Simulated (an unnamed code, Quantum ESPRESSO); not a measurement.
# Screening and band shifts of 2H-NbSSe, 1 layer, part 2 of 6

How does 2H-NbSSe, 1 layer respond to a gate-like field without added charge?

Quantum ESPRESSO 7.5; plane-wave DFT, PBE, GBRV ultrasoft pseudopotentials; geometry and cross-check by the unnamed code with PAW datasets.

So far: Starting point; Geometry from the unnamed code.

## 3. SCF with pw.x: no field

The zero-field run is the reference. tefield and dipfield are on already, so that all runs share k-points and boundary.

Level of this step: plane-wave DFT, PBE, GBRV ultrasoft pseudopotentials (Quantum ESPRESSO 7.5).

Input file f0.in:

```
&control
  prefix = 'f0'
  outdir = './out'
  pseudo_dir = './pseudo'
  calculation = 'scf'
  tprnfor = .true.
  tefield = .true.
  dipfield = .true.
/
&system
  ibrav = 0
  nat = 3
  ntyp = 3
  ecutwfc = 40
  ecutrho = 200
  occupations = 'smearing'
  smearing = 'fd'
  degauss = 0.004
  edir = 3
  emaxpos = 0.97
  eopreg = 0.04
  eamp = 0.0
/
&electrons
  conv_thr = 1e-09
  mixing_beta = 0.4
  electron_maxstep = 120
  mixing_mode = 'plain'
/
ATOMIC_SPECIES
  Se  78.9710  se_pbe_v1.uspp.F.UPF
  Nb  92.9064  nb_pbe_v1.uspp.F.UPF
  S   32.0600  s_pbe_v1.4.uspp.F.UPF
CELL_PARAMETERS angstrom
  3.41345763482498 0.00000000000000 0.00000000000000
  -1.70672881741249 2.95614102650038 -0.00000000000000
  0.00000000000000 0.00000000000000 20.46277376840000
ATOMIC_POSITIONS crystal
  Se  0.333333333333 0.666666666667 0.420987369232
  Nb  0.000000000000 -0.000000000000 0.505628344358
  S   0.333333333333 0.666666666667 0.578932710610
K_POINTS automatic
  12 12 1 0 0 0
```

Run with:

```bash
$ OMP_NUM_THREADS=1 mpirun -n 4 pw.x -nk 4 -in f0.in > f0.out
```

The log of the run:

```text
Program PWSCF v.7.5 starts
[citation notice left out]

     Parallel version (MPI & OpenMP), running on       4 processor cores
     Number of MPI processes:                 4
     Threads/MPI process:                     1

     MPI processes distributed on     1 nodes
[...]
Current dimensions of program PWSCF are:
     Max number of different atomic species (ntypx) = 10
     Max number of k-points (npk) =  40000
     Max angular momentum in pseudopotentials (lmaxx) =  4
     Presently no symmetry can be used with electric field

     K-points division:     npool     =       4
     Subspace diagonalization in iterative solution of the eigenvalue problem:
     a serial algorithm will be used

     G-vector sticks info
     --------------------
     sticks:   dense  smooth     PW     G-vecs:    dense   smooth      PW
     Sum         583     451    151                66757    47489    9203

     Using Slab Decomposition

     bravais-lattice index     =            0
     lattice parameter (alat)  =       6.4505  a.u.
     unit-cell volume          =    1393.4159 (a.u.)^3
     number of atoms/cell      =            3
     number of atomic types    =            3
     number of electrons       =        25.00
     number of Kohn-Sham states=           17
     kinetic-energy cutoff     =      40.0000  Ry
     charge density cutoff     =     200.0000  Ry
     scf convergence threshold =      1.0E-09
     mixing beta               =       0.4000
     number of iterations used =            8  plain     mixing
     Exchange-correlation=  SLA  PW   PBX  PBC
                           (   1   4   3   4   0   0   0)

     celldm(1)=   6.450500  celldm(2)=   0.000000  celldm(3)=   0.000000
     celldm(4)=   0.000000  celldm(5)=   0.000000  celldm(6)=   0.000000

     crystal axes: (cart. coord. in units of alat)
               a(1) = (   1.000000   0.000000   0.000000 )
               a(2) = (  -0.500000   0.866025  -0.000000 )
               a(3) = (   0.000000   0.000000   5.994735 )

     reciprocal axes: (cart. coord. in units 2 pi/alat)
               b(1) = (  1.000000  0.577350 -0.000000 )
               b(2) = (  0.000000  1.154701  0.000000 )
               b(3) = ( -0.000000  0.000000  0.166813 )

     PseudoPot. # 1 for Se read from file:
     ./pseudo/se_pbe_v1.uspp.F.UPF
     Pseudo is Ultrasoft + core correction, Zval =  6.0
     Generated by new atomic code, or converted to UPF format
     Using radial grid of  877 points,  6 beta functions with:
                l(1) =   0
                l(2) =   0
                l(3) =   1
                l(4) =   1
                l(5) =   2
                l(6) =   2
     Q(r) pseudized with  8 coefficients,  rinner =    1.300   1.300   1.300
                                                       1.300   1.300

     PseudoPot. # 2 for Nb read from file:
     ./pseudo/nb_pbe_v1.uspp.F.UPF
     Pseudo is Ultrasoft + core correction, Zval = 13.0
     Generated by new atomic code, or converted to UPF format
     Using radial grid of  887 points,  6 beta functions with:
                l(1) =   0
                l(2) =   0
                l(3) =   1
                l(4) =   1
                l(5) =   2
                l(6) =   2
     Q(r) pseudized with  6 coefficients,  rinner =    1.000   1.000   1.000
                                                       1.000   1.000

     PseudoPot. # 3 for S  read from file:
     ./pseudo/s_pbe_v1.4.uspp.F.UPF
     Pseudo is Ultrasoft + core correction, Zval =  6.0
     Generated by new atomic code, or converted to UPF format
     Using radial grid of  907 points,  6 beta functions with:
                l(1) =   0
                l(2) =   0
                l(3) =   1
                l(4) =   1
                l(5) =   2
                l(6) =   2
     Q(r) pseudized with  8 coefficients,  rinner =    1.300   1.300   1.300
                                                       1.300   1.300

     atomic species   valence    mass     pseudopotential
     Se                6.00    78.97100     Se( 1.00)
     Nb               13.00    92.90640     Nb( 1.00)
     S                 6.00    32.06000     S ( 1.00)

     No symmetry found

   Cartesian axes

     site n.     atom                  positions (alat units)
         1        Se     tau(   1) = (  -0.0000000   0.5773503   2.5237077  )
         2        Nb     tau(   2) = (   0.0000000   0.0000000   3.0311079  )
         3        S      tau(   3) = (  -0.0000000   0.5773503   3.4705482  )

     number of k points=    74  Fermi-Dirac smearing, width (Ry)=  0.0040
                       cart. coord. in units 2pi/alat
        k(    1) = (   0.0000000   0.0000000   0.0000000), wk =   0.0138889
        k(    2) = (   0.0000000   0.0962250   0.0000000), wk =   0.0277778
        k(    3) = (   0.0000000   0.1924501   0.0000000), wk =   0.0277778
        k(    4) = (   0.0000000   0.2886751   0.0000000), wk =   0.0277778
        k(    5) = (   0.0000000   0.3849002   0.0000000), wk =   0.0277778
        k(    6) = (   0.0000000   0.4811252   0.0000000), wk =   0.0277778
        k(    7) = (   0.0000000  -0.5773503   0.0000000), wk =   0.0138889
        k(    8) = (   0.0833333   0.0481125   0.0000000), wk =   0.0277778
        k(    9) = (   0.0833333   0.1443376   0.0000000), wk =   0.0277778
        k(   10) = (   0.0833333   0.2405626   0.0000000), wk =   0.0277778
[...]
k(   74) = (  -0.5000000  -0.8660254   0.0000000), wk =   0.0138889

     Dense  grid:    66757 G-vectors     FFT dimensions: (  30,  30, 180)

     Smooth grid:    47489 G-vectors     FFT dimensions: (  25,  25, 160)

     Initial potential from superposition of free atoms

     starting charge      24.9972, renormalised to      25.0000

     negative rho (up, down):  2.598E-03 0.000E+00

     Adding external electric field

     Computed dipole along edir(3) :
        Dipole                0.0002 Ry au,          0.0005 Debye
        Dipole field          0.0000 Ry au,

        Potential amp.       -0.0001 Ry
        Total length         37.1223 bohr

     Starting wfcs are   21 randomized atomic wfcs

     Self-consistent Calculation

     iteration #  1     ecut=    40.00 Ry     beta= 0.40
     Davidson diagonalization with overlap
     ethr =  1.00E-02,  avg # of iterations =  2.2

[...]
negative rho (up, down):  2.744E-03 0.000E+00

[...]
Dipole               -0.0979 Ry au,         -0.2489 Debye
[...]
total energy              =    -185.83982022 Ry
     estimated scf accuracy    <       0.03809235 Ry

     iteration #  4     ecut=    40.00 Ry     beta= 0.40
[...]
negative rho (up, down):  2.756E-03 0.000E+00

[...]
Dipole               -0.0032 Ry au,         -0.0081 Debye
[...]
total energy              =    -185.84240650 Ry
     estimated scf accuracy    <       0.03159883 Ry

     iteration #  5     ecut=    40.00 Ry     beta= 0.40
[...]
negative rho (up, down):  2.756E-03 0.000E+00

[...]
Dipole               -0.0237 Ry au,         -0.0601 Debye
[...]
total energy              =    -185.84542297 Ry
     estimated scf accuracy    <       0.00390555 Ry

     iteration #  6     ecut=    40.00 Ry     beta= 0.40
[...]
negative rho (up, down):  2.769E-03 0.000E+00

[...]
Dipole               -0.0285 Ry au,         -0.0724 Debye
[...]
total energy              =    -185.84577266 Ry
     estimated scf accuracy    <       0.00048838 Ry

     iteration #  7     ecut=    40.00 Ry     beta= 0.40
[...]
negative rho (up, down):  2.772E-03 0.000E+00

[...]
Dipole               -0.0253 Ry au,         -0.0643 Debye
[...]
total energy              =    -185.84584113 Ry
     estimated scf accuracy    <       0.00017065 Ry

     iteration #  8     ecut=    40.00 Ry     beta= 0.40
[...]
negative rho (up, down):  2.771E-03 0.000E+00

[...]
Dipole               -0.0233 Ry au,         -0.0591 Debye
[...]
total energy              =    -185.84585284 Ry
     estimated scf accuracy    <       0.00001476 Ry

     iteration #  9     ecut=    40.00 Ry     beta= 0.40
[...]
negative rho (up, down):  2.771E-03 0.000E+00

[...]
Dipole               -0.0240 Ry au,         -0.0611 Debye
[...]
total energy              =    -185.84586729 Ry
     estimated scf accuracy    <       0.00000563 Ry

     iteration # 10     ecut=    40.00 Ry     beta= 0.40
[...]
negative rho (up, down):  2.771E-03 0.000E+00

[...]
Dipole               -0.0241 Ry au,         -0.0612 Debye
[...]
total energy              =    -185.84586807 Ry
     estimated scf accuracy    <       0.00000008 Ry

     iteration # 11     ecut=    40.00 Ry     beta= 0.40
[...]
negative rho (up, down):  2.771E-03 0.000E+00

[...]
Dipole               -0.0239 Ry au,         -0.0608 Debye
[...]
total energy              =    -185.84586827 Ry
     estimated scf accuracy    <       0.00000009 Ry

     iteration # 12     ecut=    40.00 Ry     beta= 0.40
[...]
negative rho (up, down):  2.771E-03 0.000E+00

[...]
Dipole               -0.0240 Ry au,         -0.0609 Debye
[...]
total energy              =    -185.84586829 Ry
     estimated scf accuracy    <          6.5E-09 Ry

     iteration # 13     ecut=    40.00 Ry     beta= 0.40
[...]
negative rho (up, down):  2.771E-03 0.000E+00

[...]
Dipole               -0.0240 Ry au,         -0.0610 Debye
[...]
total energy              =    -185.84586829 Ry
     estimated scf accuracy    <          1.6E-09 Ry

     iteration # 14     ecut=    40.00 Ry     beta= 0.40
[...]
negative rho (up, down):  2.771E-03 0.000E+00

[...]
Dipole               -0.0240 Ry au,         -0.0609 Debye
[...]
End of self-consistent calculation

          k = 0.0000 0.0000 0.0000 (  6017 PWs)   bands (ev):

   -56.2969 -32.3828 -32.2492 -32.2492 -14.8136 -13.6834  -6.1953  -3.6212
    -3.6212  -2.6929  -2.1547  -2.1547  -0.4157   1.6760   1.6760   1.8955
     1.8955

          k = 0.0000 0.0962 0.0000 (  6011 PWs)   bands (ev):

   -56.2951 -32.3786 -32.2694 -32.2537 -14.7324 -13.6529  -6.0939  -3.8622
    -3.5729  -2.9013  -2.2656  -2.1110  -0.5007   1.5067   1.7190   1.7905
     1.8603

          k = 0.0000 0.1925 0.0000 (  5979 PWs)   bands (ev):

   -56.2904 -32.3671 -32.3241 -32.2660 -14.5030 -13.5670  -5.8286  -4.3798
    -3.4935  -3.4230  -2.4606  -2.1612  -0.8088   1.2306   1.5896   1.6891
     2.2543

          k = 0.0000 0.2887 0.0000 (  5981 PWs)   bands (ev):

   -56.2839 -32.3984 -32.3508 -32.2828 -14.1684 -13.4427  -5.5964  -4.8342
    -4.0885  -3.5565  -2.4730  -2.3587  -1.2607   1.2304   1.3997   1.9622
     2.6872

          k = 0.0000 0.3849 0.0000 (  5967 PWs)   bands (ev):

   -56.2774 -32.4712 -32.3350 -32.2995 -13.8031 -13.3078  -5.8240  -4.8643
    -4.7055  -3.7520  -2.5425  -2.3035  -1.5409   1.3306   1.4288   2.3435
     3.0171

          k = 0.0000 0.4811 0.0000 (  5930 PWs)   bands (ev):

   -56.2726 -32.5240 -32.3233 -32.3117 -13.5128 -13.1974  -6.1727  -5.2036
    -4.7505  -3.9180  -2.6397  -2.1474  -1.4986   1.3784   1.6656   2.5960
     3.2033

[...]
the Fermi energy is    -1.2503 ev

!    total energy              =    -185.84586829 Ry
     estimated scf accuracy    <          4.7E-11 Ry
     smearing contrib. (-TS)   =      -0.00214543 Ry
     internal energy E=F+TS    =    -185.84372286 Ry

     The total energy is F=E-TS. E is the sum of the following terms:
     one-electron contribution =    -905.60501417 Ry
     hartree contribution      =     453.26787967 Ry
     xc contribution           =     -56.55832788 Ry
     ewald contribution        =     323.05173434 Ry
     electric field correction =       0.00000518 Ry

     convergence has been achieved in  14 iterations

     negative rho (up, down):  2.771E-03 0.000E+00

     Forces acting on atoms (cartesian axes, Ry/au):

     atom    1 type  1   force =     0.00000002    0.00000004    0.00015218
     atom    2 type  2   force =     0.00000000   -0.00000004    0.00009814
     atom    3 type  3   force =    -0.00000002    0.00000001   -0.00025032

     Total force =     0.000309     Total SCF correction =     0.000018

[...]
=------------------------------------------------------------------------------=
   JOB DONE.
=------------------------------------------------------------------------------=
[key lines of the parts left out:]
Dipole field         -0.0002 Ry au,
```

Hardware: 4 MPI ranks of Arm Neoverse V2, shared host.

Read from the output:

* free energy: -2528.5619 eV
* energy at zero smearing: -2528.5473 eV
* Fermi energy: -1.250 eV
* dipole along the normal: -0.01268 e·Å

The run needed 14 iterations to bring the estimated error under 1e-09 Ry; the largest force on any atom, held or free, is 0.01 eV/Å.

## 4. Potential by pp.x

The vacuum level is read from the electrostatic potential (plot_num = 11), averaged over planes.

Input file f0.pot.in:

```
&inputpp
  prefix = 'f0'
  outdir = './out'
  filplot = 'f0.pot.dat'
  plot_num = 11
/
```

Run with:

```bash
$ OMP_NUM_THREADS=1 mpirun -n 4 pp.x -in f0.pot.in > f0.pot.out
```

Read from the output:

| Quantity | Value |
| --- | --- |
| work function of the upper face | 5.851 eV |
| slope of the potential above | 1.49e-5 eV/Å |
| upper vacuum line continued to the top atoms, over the Fermi level | 5.851 eV |
| work function of the lower face | 5.624 eV |
| slope of the potential below | -2.43e-5 eV/Å |
| lower vacuum line continued to the bottom atoms, over the Fermi level | 5.624 eV |

The vacuum is flat to 0.1 meV/Å, so its level is well defined. Inside the slab the curve depends on the local part of the pseudopotentials; only the vacuum level has a meaning of its own.

[end of part 2 of 6]

[Logs are printed without paths, hosts, clocks, repeated set-up lines and the standing remarks that a program may print on its own settings, such as how far it seeks lower states.]

[Hosts, paths, dates, database ids (printed as entryN), source tags and the programs' standing remarks are cut or masked in the printed files.]

[Maps of the electrostatic potential energy from the unnamed code leave out the sawtooth potential of an applied field or a dipole correction, so their vacuum need not be flat; planar profiles and work functions include it.]
